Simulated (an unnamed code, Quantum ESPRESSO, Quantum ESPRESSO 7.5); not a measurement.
**Cu(111), 3 layers, 2×2 cell, Se on a fcc site: simulated STM images**

What would a tunnelling microscope show on Cu(111), 3 layers, 2×2 cell, Se on a fcc site at either bias?

Calculated with Quantum ESPRESSO 7.5; plane-wave DFT, PBEsol, GBRV ultrasoft pseudopotentials (geometry and cross-check by the unnamed code with PAW datasets; geometry under PBE).

Report form: the programs' logs are mostly left out.

**1. Set-up**

The cell holds 13 atoms: 12 Cu and 1 Se. Cell: a = 5.105 Å, b = 5.105 Å, c = 21.168 Å, α = 90.0°, β = 90.0°, γ = 60.0°. It derives from Cu. Vacuum lies along c.

**2. Geometry from the unnamed code**

The geometry comes first, from a plane-wave PAW code, so that the later runs on this slab share one structure.

File input.yaml:

```yaml
crystal:
  lattice:
    - [5.1053109602, 0.0, 0.0]
    - [2.5526554801, 4.4213289857, 0.0]
    - [0.0, 0.0, 21.1684689435]
  atoms:
    - { symbol: Cu, position: [0.1666666666, 0.1666666666, 0.3543005411] }
    - { symbol: Cu, position: [0.1666666666, 0.6666666666, 0.3543005411] }
    - { symbol: Cu, position: [0.6666666666, 0.1666666666, 0.3543005411] }
    - { symbol: Cu, position: [0.6666666666, 0.6666666666, 0.3543005411] }
    - { symbol: Cu, position: [0.3333333334, 0.3333333334, 0.4527599279] }
    - { symbol: Cu, position: [0.3333333334, 0.8333333333, 0.4527599279] }
    - { symbol: Cu, position: [0.8333333334, 0.3333333334, 0.4527599279] }
    - { symbol: Cu, position: [0.8333333334, 0.8333333333, 0.4527599279] }
    - { symbol: Cu, position: [0.0, 0.0, 0.5512193147] }
    - { symbol: Cu, position: [0.0, 0.5, 0.5512193147] }
    - { symbol: Cu, position: [0.5, 0.0, 0.5512193147] }
    - { symbol: Cu, position: [0.5, 0.5, 0.5512193147] }
    - { symbol: Se, position: [0.1666666667, 0.1666666667, 0.6477831913] }
kpoints:
  mp_grid: { grid: [6, 6, 1] }
hamiltonian:
  xc: pbe
scf:
  occupations: { method: fermi_dirac, width: 0.05 }
  convergence: { dr2_threshold: 1.0e-08 }
relax:
  f_tol: 0.02
  constraints: [{ sites: [0, 1, 2, 3] }]
output:
  write_potential: true
  write_density: true
  volumetric_format: npy
```

Command:

```console
> dft run input.yaml --threads 8 --pin off --max-ram 16384MiB --backend cpu --events-out ev --progress --plain --runs-dir out
```

It took 34 s on 8 threads of Arm Neoverse V2, shared host; peak memory 2.5 GiB; 4.4 min of CPU time.

Step by step:

| step | energy less that of the first step (eV) | largest force component (eV/Å) |
| --- | --- | --- |
| 1 | 0.0000 | 1.8796 |
| 2 | -0.2282 | 0.5526 |
| 3 | -0.2581 | 0.1524 |
| 4 | -0.2613 | 0.0319 |
| 5 | -0.2616 | 0.0056 |

Forces are held to the 6 operations that the run works with; a distortion that breaks them can't arise in this run.

The atoms that moved most (Å):

| atom | dx | dy | dz | length |
| --- | --- | --- | --- | --- |
| Se13 | 0.000 | 0.000 | -0.226 | 0.226 |
| Cu9 | -0.035 | -0.020 | 0.025 | 0.047 |
| Cu11 | 0.035 | -0.020 | 0.025 | 0.047 |
| Cu10 | 0.000 | 0.040 | 0.025 | 0.047 |
| Cu8 | 0.000 | 0.000 | 0.034 | 0.034 |
| Cu12 | 0.000 | 0.000 | -0.006 | 0.006 |

Final coordinates:

```cif
data_structure
_symmetry_space_group_name_H-M 'P 1'
_symmetry_Int_Tables_number 1
_cell_length_a 5.1053
_cell_length_b 5.1053
_cell_length_c 21.1685
_cell_angle_alpha 90.000
_cell_angle_beta 90.000
_cell_angle_gamma 60.000
_cell_volume 477.82
loop_
_atom_site_label
_atom_site_type_symbol
_atom_site_fract_x
_atom_site_fract_y
_atom_site_fract_z
_atom_site_occupancy
Cu1 Cu 0.16667 0.16667 0.35430 1
Cu2 Cu 0.16667 0.66667 0.35430 1
Cu3 Cu 0.66667 0.16667 0.35430 1
Cu4 Cu 0.66667 0.66667 0.35430 1
Cu5 Cu 0.33337 0.33337 0.45282 1
Cu6 Cu 0.33337 0.83325 0.45282 1
Cu7 Cu 0.83325 0.33337 0.45282 1
Cu8 Cu 0.83333 0.83333 0.45439 1
Cu9 Cu 0.99544 0.99544 0.55238 1
Cu10 Cu 0.99544 0.50911 0.55238 1
Cu11 Cu 0.50911 0.99544 0.55238 1
Cu12 Cu 0.50000 0.50000 0.55096 1
Se13 Se 0.16667 0.16667 0.63711 1
```

The relaxation lowers the energy by 20 meV an atom. Held were the atoms numbered 1, 2, 3 and 4; the forces quoted are those on the free ones.

This step gave:

```
free energy             : -84968.6517 eV
energy at zero smearing : -84968.6148 eV
smearing term TS        : 0.07378 eV
Fermi energy            : 2.197 eV
symmetry operations     : 6
```

**3. SCF with pw.x**

The faces differ, yet the run goes without a dipole correction: the window maps sit close to the surface, but its vacuum levels are no clean work functions.

Level of this step: plane-wave DFT, PBEsol, GBRV ultrasoft pseudopotentials (Quantum ESPRESSO 7.5).

File scf.in:

```
&control
  prefix = 'scf'
  outdir = './out'
  pseudo_dir = './pseudo'
  calculation = 'scf'
  tprnfor = .true.
/
&system
  ibrav = 0
  nat = 13
  ntyp = 2
  ecutwfc = 40
  ecutrho = 200
  occupations = 'smearing'
  smearing = 'gaussian'
  degauss = 0.01
/
&electrons
  conv_thr = 1e-07
  mixing_beta = 0.4
  electron_maxstep = 120
  mixing_mode = 'local-TF'
/
ATOMIC_SPECIES
  Cu  63.5460  cu_pbesol_v1.2.uspp.F.UPF
  Se  78.9710  se_pbesol_v1.uspp.F.UPF
CELL_PARAMETERS angstrom
  5.10531096016979 0.00000000000000 0.00000000000000
  2.55265548008490 4.42132898572616 0.00000000000000
  0.00000000000000 0.00000000000000 21.16846894350000
ATOMIC_POSITIONS crystal
  Cu  0.166666666667 0.166666666667 0.354300541100
  Cu  0.166666666667 0.666666666667 0.354300541100
  Cu  0.666666666667 0.166666666667 0.354300541100
  Cu  0.666666666667 0.666666666667 0.354300541100
  Cu  0.333373478241 0.333373478241 0.452822515967
  Cu  0.333373478241 0.833253043518 0.452822515967
  Cu  0.833253043518 0.333373478241 0.452822515967
  Cu  0.833333333333 0.833333333333 0.454387866285
  Cu  -0.004556437725 -0.004556437725 0.552384682502
  Cu  -0.004556437725 0.509112875450 0.552384682502
  Cu  0.509112875450 -0.004556437725 0.552384682502
  Cu  0.500000000000 0.500000000000 0.550958584205
  Se  0.166666666667 0.166666666667 0.637113902486
K_POINTS automatic
  6 6 1 0 0 0
```

Command:

```console
> OMP_NUM_THREADS=1 mpirun -n 8 pw.x -nk 2 -in scf.in > scf.out
```

Numbers from this step:

| Quantity | Value |
| --- | --- |
| free energy | -66466.2959 eV |
| energy at zero smearing | -66466.2541 eV |
| Fermi energy | 1.751 eV |

**4. Potential by pp.x**

The electrostatic potential (plot_num = 11) is written and averaged over planes.

File pot.in:

```
&inputpp
  prefix = 'scf'
  outdir = './out'
  filplot = 'pot.dat'
  plot_num = 11
/
```

Command:

```console
> OMP_NUM_THREADS=1 mpirun -n 8 pp.x -in pot.in > pot.out
```

Numbers from this step:

| Quantity | Value |
| --- | --- |
| slope of the potential above | -0.01900 eV/Å |
| upper vacuum line continued to the top atoms, over the Fermi level | 5.188 eV |
| slope of the potential below | -0.01911 eV/Å |
| lower vacuum line continued to the bottom atoms, over the Fermi level | 4.899 eV |

Electrostatic potential energy of an electron; zero at the Fermi level. Table of potential energy, planar mean by z:

| z (Å) | potential energy, planar mean (eV) |
| --- | --- |
| 0.0 | 5.04 |
| 0.5 | 5.03 |
| 1.0 | 5.02 |
| 1.5 | 5.01 |
| 2.0 | 5.00 |
| 2.5 | 4.99 |
| 3.0 | 4.98 |
| 3.5 | 4.97 |
| 4.0 | 4.96 |
| 4.5 | 4.94 |
| 5.0 | 4.88 |
| 5.5 | 4.70 |
| 6.0 | 4.05 |
| 6.5 | 1.69 |
| 7.0 | -8.46 |
| 7.5 | -24.2 |
| 8.0 | -8.49 |
| 8.5 | 0.163 |
| 9.0 | -5.50 |
| 9.5 | -23.4 |
| 10.0 | -12.4 |
| 10.5 | -0.276 |
| 11.0 | -3.03 |
| 11.5 | -21.1 |
| 12.0 | -16.5 |
| 12.5 | -1.27 |
| 13.0 | -1.00 |
| 13.5 | -3.74 |
| 14.0 | 0.521 |
| 14.5 | 4.10 |
| 15.0 | 4.93 |
| 15.5 | 5.10 |
| 16.0 | 5.13 |
| 16.5 | 5.13 |
| 17.0 | 5.12 |
| 17.5 | 5.11 |
| 18.0 | 5.10 |
| 18.5 | 5.09 |
| 19.0 | 5.08 |
| 19.5 | 5.07 |
| 20.0 | 5.06 |
| 20.5 | 5.05 |
| 21.0 | 5.05 |

The vacuum slopes by 19 meV/Å, alike on both sides: the field of the images of an uncorrected polar slab, so these levels are no clean work functions.

**5. Denser mesh at fixed density**

An energy window needs more k-points and empty bands than the ground state, and tightly converged tails in the vacuum.

nscf.in is the input of step 3 with these lines changed:

```diff
@@ -1,7 +1,6 @@
 &control
-  prefix = 'scf'
+  prefix = 'nscf'
   outdir = './out'
   pseudo_dir = './pseudo'
-  calculation = 'scf'
-  tprnfor = .true.
+  calculation = 'nscf'
 /
@@ -16,5 +15,6 @@
   degauss = 0.01
+  nbnd = 130
 /
 &electrons
-  conv_thr = 1e-07
+  conv_thr = 1e-09
   mixing_beta = 0.4
@@ -22,2 +22,3 @@
   mixing_mode = 'local-TF'
+  diago_full_acc = .true.
 /
@@ -45,2 +46,2 @@
 K_POINTS automatic
-  6 6 1 0 0 0
+  12 12 1 0 0 0
```

Command:

```console
> cp -r out/scf.save out/nscf.save
> cp out/scf.xml out/nscf.xml
> OMP_NUM_THREADS=1 mpirun -n 8 pw.x -nk 1 -in nscf.in > nscf.out
```

Read from the output:

| Quantity | Value |
| --- | --- |
| Fermi energy | 1.732 eV |

**6. States from -0.5 to 0 eV**

plot_num = 10 sums |ψ|² between emin and emax. In the Tersoff-Hamann picture the current is taken as proportional to this sum, best at low bias; filled states show at negative sample bias.

File ildos0.in:

```
&inputpp
  prefix = 'nscf'
  outdir = './out'
  filplot = 'ildos0.dat'
  plot_num = 10
  emin = 1.2315
  emax = 1.7315
/
```

Command:

```console
> OMP_NUM_THREADS=1 mpirun -n 8 pp.x -in ildos0.in > ildos0.out
```

This step gave:

| Item | Value |
| --- | --- |
| decay constant κ of the states from -0.5 to 0 eV (the density falls as exp(−2κz)) | 1.312 Å⁻¹ |

Window -0.5 to 0 eV. The planar mean of the window's density by height over the top atom:

| height over the top atom (Å) | planar mean of the window's density (e/Å³) |
| --- | --- |
| 1.50 | 0.00129 |
| 1.70 | 7.8e-4 |
| 1.90 | 4.7e-4 |
| 2.10 | 2.8e-4 |
| 2.30 | 1.7e-4 |
| 2.50 | 9.8e-5 |
| 2.70 | 5.8e-5 |
| 2.90 | 3.4e-5 |
| 3.10 | 2.0e-5 |
| 3.30 | 1.2e-5 |
| 3.50 | 7.1e-6 |
| 3.70 | 4.2e-6 |
| 3.90 | 2.5e-6 |
| 4.10 | 1.5e-6 |
| 4.30 | 8.7e-7 |
| 4.50 | 5.1e-7 |
| 4.70 | 3.1e-7 |
| 4.90 | 1.9e-7 |

Density over a1 and a2. Window -0.5 to 0 eV about the Fermi level; constant height, 2.5 Å over the top atom.

Ten even steps from '0' (0.20 × 1e-4 e/Å³) to '9' (3.58 × 1e-4 e/Å³), each cell a mean:
```
223445566655433211100000000011
112234444444332211100000000001
011122333333322211000000000000
000111222222221111000000000000
000001111111111110000000000000
000000001111111000000000000000
000000000000000000000000000000
000000000000000000000000000000
100000000000000000000000000111
111110000000000000000000111111
222211100000000000000001111222
333322211000000000000011122233
444433322110000000000011123334
555554432211000000000011223445
677766544322100000000011223455
778887765432211000000011223456
788999876543221100000001123456
789999987654322100000001122345
678999998765432110000000112345
567899998865432211000000011234
456778888766543211000000001123
334567777765443211000000000112
```
Columns: a1 from 0 to 0.979; rows upwards: a2 from 0 to 0.979.

Density of the states in the window in the ca plane at fractional y = 0.167, with atoms of Cu and Se within 0.2 Å of it.

Values in units of 1e-2 Å⁻³, 8 rows by 16 columns, each cell a mean:
```
0.1 0.4 0.8 0.5 0.6 0.7 0.3 0.6 0.9 1.2 0.3 0.0 0.0 0.0 0.0 0.0
0.1 0.5 1.5 1.1 0.4 0.5 0.4 0.6 0.3 0.2 0.1 0.0 0.0 0.0 0.0 0.0
0.1 0.6 7.2 8.8 0.4 0.4 0.5 0.4 0.1 0.1 0.0 0.0 0.0 0.0 0.0 0.0
0.1 0.5 1.5 1.2 0.4 0.5 0.4 0.6 0.3 0.2 0.1 0.0 0.0 0.0 0.0 0.0
0.1 0.4 0.8 0.5 0.6 0.7 0.3 0.5 0.9 1.2 0.3 0.0 0.0 0.0 0.0 0.0
0.1 0.5 1.5 1.1 0.6 0.7 0.3 0.4 2.8 3.1 0.8 0.0 0.0 0.0 0.0 0.0
0.1 0.6 7.0 9.3 0.5 0.8 0.3 0.7 3.8 5.3 1.2 0.1 0.0 0.0 0.0 0.0
0.1 0.5 1.5 1.1 0.5 0.7 0.3 0.3 2.8 3.1 0.8 0.0 0.0 0.0 0.0 0.0
```
Columns run along c (16.0 Å, from fractional 0.22 to 0.97 of the cell), rows up along a (5.1 Å). Atoms in or near the plane, at fractional coordinates: Cu at (0.35, 0.17), Cu at (0.35, 0.67), Se at (0.64, 0.17).

Shared out to the nearest atoms, the density of the states in the window has 85 % on Cu; its largest share on one atom is 15 % (Se13), and it takes 10 of the 13 atoms to pass 80 %.

**7. States from 0 to 0.5 eV**

File ildos1.in:

```
&inputpp
  prefix = 'nscf'
  outdir = './out'
  filplot = 'ildos1.dat'
  plot_num = 10
  emin = 1.7315
  emax = 2.2315
/
```

Command:

```console
> OMP_NUM_THREADS=1 mpirun -n 8 pp.x -in ildos1.in > ildos1.out
```

Numbers from this step:

```
corrugation, 0 to 0.5 eV, current set at 3.5 Å                                   : 0.9735 Å
decay constant κ of the states from 0 to 0.5 eV (the density falls as exp(−2κz)) : 1.264 Å⁻¹
```

Window 0 to 0.5 eV. Table of planar mean of the window's density by height over the top atom:

| height over the top atom (Å) | planar mean of the window's density (e/Å³) |
| --- | --- |
| 1.50 | 9.8e-4 |
| 1.70 | 6.0e-4 |
| 1.90 | 3.6e-4 |
| 2.10 | 2.2e-4 |
| 2.30 | 1.3e-4 |
| 2.50 | 7.9e-5 |
| 2.70 | 4.8e-5 |
| 2.90 | 2.9e-5 |
| 3.10 | 1.7e-5 |
| 3.30 | 1.1e-5 |
| 3.50 | 6.4e-6 |
| 3.70 | 3.8e-6 |
| 3.90 | 2.3e-6 |
| 4.10 | 1.4e-6 |
| 4.30 | 8.4e-7 |
| 4.50 | 5.5e-7 |
| 4.70 | 3.6e-7 |
| 4.90 | 2.2e-7 |

Density over a1 and a2. Window 0 to 0.5 eV about the Fermi level; constant height, 2.5 Å over the top atom.

Values in units of 1e-4 e/Å³, 12 rows by 16 columns, each cell a mean:
```
0.8 1.1 1.4 1.6 1.7 1.6 1.4 1.1 0.8 0.5 0.4 0.2 0.2 0.2 0.3 0.5
0.4 0.6 0.8 1.0 1.1 1.1 1.0 0.9 0.7 0.5 0.3 0.2 0.2 0.2 0.2 0.3
0.3 0.3 0.4 0.5 0.6 0.6 0.6 0.6 0.5 0.4 0.3 0.2 0.2 0.2 0.2 0.2
0.3 0.3 0.3 0.3 0.3 0.4 0.4 0.3 0.3 0.3 0.3 0.3 0.3 0.3 0.3 0.3
0.4 0.4 0.3 0.3 0.3 0.2 0.2 0.2 0.2 0.2 0.3 0.3 0.3 0.4 0.4 0.4
0.8 0.7 0.6 0.4 0.3 0.2 0.2 0.2 0.2 0.2 0.2 0.3 0.5 0.6 0.7 0.8
1.3 1.2 1.0 0.8 0.6 0.4 0.3 0.2 0.2 0.2 0.3 0.4 0.6 0.8 1.0 1.2
1.8 1.9 1.7 1.4 1.1 0.8 0.5 0.3 0.2 0.2 0.3 0.4 0.6 0.9 1.2 1.6
2.2 2.5 2.4 2.2 1.7 1.2 0.8 0.5 0.3 0.2 0.3 0.4 0.6 0.9 1.3 1.8
2.2 2.6 2.8 2.7 2.3 1.8 1.2 0.8 0.5 0.3 0.3 0.3 0.5 0.7 1.1 1.7
1.8 2.3 2.7 2.7 2.5 2.1 1.6 1.1 0.7 0.4 0.3 0.3 0.3 0.5 0.9 1.3
1.3 1.7 2.1 2.3 2.3 2.0 1.6 1.2 0.8 0.5 0.3 0.3 0.3 0.4 0.6 0.9
```
Columns: a1 from 0 to 0.979; rows upwards: a2 from 0 to 0.979.

Density over a1 and a2. Window 0 to 0.5 eV about the Fermi level; constant height, 3.5 Å over the top atom.

Values in units of 1e-5 e/Å³, 12 rows by 16 columns, each cell a mean:
```
0.7 0.9 0.9 1.1 1.2 1.1 1.0 0.9 0.7 0.5 0.4 0.3 0.3 0.3 0.4 0.5
0.5 0.6 0.7 0.7 0.8 0.8 0.8 0.7 0.6 0.6 0.4 0.4 0.3 0.3 0.3 0.3
0.3 0.3 0.4 0.5 0.6 0.6 0.6 0.5 0.5 0.4 0.3 0.3 0.3 0.3 0.3 0.3
0.4 0.3 0.3 0.4 0.4 0.3 0.3 0.4 0.3 0.3 0.3 0.3 0.3 0.3 0.3 0.3
0.4 0.4 0.3 0.4 0.4 0.3 0.3 0.3 0.3 0.4 0.4 0.3 0.4 0.4 0.5 0.4
0.7 0.7 0.5 0.4 0.4 0.3 0.3 0.3 0.3 0.3 0.3 0.3 0.5 0.5 0.6 0.6
0.9 0.9 0.8 0.7 0.6 0.4 0.3 0.3 0.3 0.3 0.3 0.4 0.5 0.7 0.8 0.9
1.2 1.2 1.1 1.0 0.8 0.7 0.5 0.3 0.3 0.3 0.3 0.4 0.6 0.8 0.9 1.0
1.4 1.6 1.5 1.3 1.1 0.9 0.7 0.5 0.4 0.4 0.4 0.4 0.5 0.8 0.9 1.2
1.4 1.6 1.6 1.6 1.4 1.1 0.9 0.7 0.5 0.4 0.4 0.3 0.5 0.7 0.9 1.1
1.2 1.5 1.6 1.6 1.6 1.3 1.0 0.8 0.6 0.4 0.4 0.4 0.4 0.5 0.7 0.9
0.9 1.1 1.4 1.4 1.4 1.3 1.0 0.9 0.7 0.5 0.3 0.3 0.3 0.4 0.6 0.7
```
Columns: a1 from 0 to 0.979; rows upwards: a2 from 0 to 0.979.

Tip height over the top atom over a1 and a2. Window 0 to 0.5 eV about the Fermi level; constant current, set by the mean density at 3.5 Å.

Values in Å, 12 rows by 16 columns, each cell a mean:
```
3.50 3.59 3.65 3.70 3.71 3.69 3.65 3.59 3.54 3.44 3.28 3.18 3.17 3.18 3.25 3.43
3.35 3.46 3.53 3.59 3.61 3.61 3.59 3.57 3.48 3.41 3.29 3.17 3.10 3.09 3.13 3.25
3.22 3.26 3.34 3.39 3.43 3.46 3.45 3.43 3.37 3.33 3.25 3.20 3.16 3.08 3.11 3.17
3.22 3.20 3.24 3.26 3.28 3.32 3.30 3.31 3.30 3.25 3.23 3.21 3.21 3.20 3.19 3.23
3.34 3.33 3.27 3.23 3.23 3.20 3.17 3.16 3.14 3.23 3.23 3.23 3.29 3.34 3.32 3.33
3.51 3.49 3.42 3.35 3.28 3.20 3.14 3.06 3.08 3.12 3.22 3.29 3.34 3.45 3.50 3.53
3.64 3.60 3.61 3.54 3.45 3.34 3.25 3.12 3.08 3.07 3.24 3.34 3.42 3.53 3.60 3.61
3.73 3.73 3.72 3.68 3.60 3.50 3.37 3.27 3.17 3.14 3.21 3.33 3.44 3.55 3.64 3.69
3.77 3.81 3.79 3.76 3.72 3.63 3.52 3.42 3.29 3.23 3.24 3.32 3.42 3.55 3.64 3.71
3.79 3.83 3.83 3.83 3.78 3.72 3.63 3.53 3.37 3.28 3.22 3.25 3.35 3.50 3.62 3.70
3.73 3.80 3.83 3.83 3.81 3.77 3.68 3.60 3.49 3.37 3.24 3.23 3.29 3.44 3.56 3.63
3.64 3.70 3.77 3.80 3.78 3.76 3.69 3.63 3.52 3.40 3.28 3.20 3.20 3.30 3.43 3.53
```
Columns: a1 from 0 to 0.979; rows upwards: a2 from 0 to 0.979.

**8. Image for the window -1.5 to 0 eV**

File ildos2.in:

```
&inputpp
  prefix = 'nscf'
  outdir = './out'
  filplot = 'ildos2.dat'
  plot_num = 10
  emin = 0.2315
  emax = 1.7315
/
```

Command:

```console
> OMP_NUM_THREADS=1 mpirun -n 8 pp.x -in ildos2.in > ildos2.out
```

This step gave:

| Quantity | Value |
| --- | --- |
| corrugation, -1.5 to 0 eV, current set at 2.5 Å | 1.263 Å |
| decay constant κ of the states from -1.5 to 0 eV (the density falls as exp(−2κz)) | 1.373 Å⁻¹ |

Window -1.5 to 0 eV. Table of planar mean of the window's density by height over the top atom:

| height over the top atom (Å) | planar mean of the window's density (e/Å³) |
| --- | --- |
| 1.50 | 0.00347 |
| 1.70 | 0.00202 |
| 1.90 | 0.00117 |
| 2.10 | 6.7e-4 |
| 2.30 | 3.9e-4 |
| 2.50 | 2.2e-4 |
| 2.70 | 1.3e-4 |
| 2.90 | 7.5e-5 |
| 3.10 | 4.4e-5 |
| 3.30 | 2.6e-5 |
| 3.50 | 1.5e-5 |
| 3.70 | 8.1e-6 |
| 3.90 | 4.2e-6 |
| 4.10 | 2.3e-6 |
| 4.30 | 1.6e-6 |
| 4.50 | 1.5e-6 |
| 4.70 | 1.3e-6 |
| 4.90 | 6.6e-7 |

Tip height over the top atom over a1 and a2. Window -1.5 to 0 eV about the Fermi level; constant current, set by the mean density at 2.5 Å.

Values in Å, 12 rows by 16 columns, each cell a mean:
```
2.47 2.60 2.69 2.74 2.76 2.74 2.70 2.62 2.50 2.34 2.15 1.93 1.81 1.90 2.11 2.31
2.23 2.38 2.48 2.57 2.61 2.62 2.59 2.53 2.44 2.31 2.14 1.94 1.74 1.70 1.83 2.04
1.97 2.11 2.23 2.33 2.40 2.42 2.43 2.39 2.32 2.22 2.09 1.93 1.80 1.73 1.74 1.83
1.97 1.98 2.03 2.09 2.14 2.17 2.19 2.18 2.14 2.09 2.02 1.97 1.96 1.97 1.97 1.97
2.23 2.18 2.11 2.04 1.97 1.93 1.92 1.91 1.91 1.93 1.99 2.06 2.14 2.21 2.24 2.25
2.47 2.44 2.36 2.27 2.14 1.98 1.83 1.72 1.72 1.83 2.00 2.16 2.28 2.38 2.45 2.48
2.65 2.65 2.60 2.51 2.40 2.24 2.05 1.85 1.73 1.82 2.02 2.21 2.37 2.50 2.58 2.64
2.77 2.78 2.76 2.70 2.61 2.48 2.32 2.11 1.92 1.86 2.01 2.22 2.40 2.55 2.66 2.73
2.83 2.86 2.86 2.82 2.76 2.66 2.52 2.34 2.14 1.98 1.99 2.18 2.37 2.55 2.68 2.78
2.83 2.87 2.90 2.88 2.84 2.76 2.65 2.50 2.32 2.12 2.01 2.10 2.28 2.47 2.63 2.75
2.77 2.84 2.88 2.89 2.87 2.82 2.73 2.61 2.44 2.25 2.06 2.00 2.14 2.35 2.53 2.67
2.65 2.75 2.82 2.84 2.84 2.81 2.73 2.63 2.50 2.32 2.12 1.95 1.97 2.16 2.36 2.52
```
Columns: a1 from 0 to 0.979; rows upwards: a2 from 0 to 0.979.

[end of part 1 of 2]

[Logs are printed without paths, hosts, clocks, repeated set-up lines and the standing remarks that a program may print on its own settings, such as how far it seeks lower states.]

[Hosts, paths, dates, database ids (printed as entryN), source tags and the programs' standing remarks are cut or masked in the printed files.]

[Maps of the electrostatic potential energy from the unnamed code leave out the sawtooth potential of an applied field or a dipole correction, so their vacuum need not be flat; planar profiles and work functions include it.]
